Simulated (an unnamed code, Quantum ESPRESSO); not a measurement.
# blue phosphorene, 1 layer: the energy at a withheld member of a series

Method. Quantum ESPRESSO 7.5, PBE, GBRV ultrasoft. Cell and atoms are first relaxed; each strained cell is then held and the atoms relax in it. A periodic run with 15 Å of vacuum in the starting cell gives the vacuum levels, and bands follow along a path. The series steps biaxial strain. Energies count from the lowest.

| biaxial strain | energy (eV) |
| --- | --- |
| -4 % | 0.0883 |
| -3 % | 0.0487 |
| -2 % | 0.0213 |
| -1 % | 0.0053 |
| 0 % | 0.0000 |
| 1 % | 0.0047 |
| 2 % | 0.0187 |
| 3 % | 0.0415 |

One more run was made and is withheld. What is the energy at 4 %?

**Fit.** The rows at 2 % and 3 % give a slope of (0.0415 − (0.0187))/(3 − (2)) = 0.0228, so a straight line gives 0.0643 eV. A parabola through these and the row at 1 % gives 0.0731 eV.

**Check.** 0.0724 eV. The line misses by −0.0081 and the parabola by +0.0007 eV. The parabola does better.

**Limits.** Semilocal gaps are too small; the 1×1 cell can't ripple over many cells under compression as a free sheet would. No spin-orbit coupling.

Measured cost of this study's runs, whether or not they are used above (PBE, P, 2 atoms), all on 4 MPI ranks of Arm Neoverse V1, shared host:

| program | run | k-mesh | cutoff | runs | wall time |
| --- | --- | --- | --- | --- | --- |
| Quantum ESPRESSO's pw.x | relaxation of atoms | 12×12×1 | 50 Ry | 9 | 8.9 to 21 s each |
| Quantum ESPRESSO's pw.x | SCF | 12×12×1 | 40 Ry | 9 | 4.7 to 5.7 s each |
| Quantum ESPRESSO's pp.x | post-processing | – | – | 9 | 0.76 to 0.8 s each |
| Quantum ESPRESSO's pw.x | bands at fixed density | – | 40 Ry | 9 | 11 to 12 s each |

Each time is that of one step. Some steps read the files of earlier runs, which need not all be listed here.
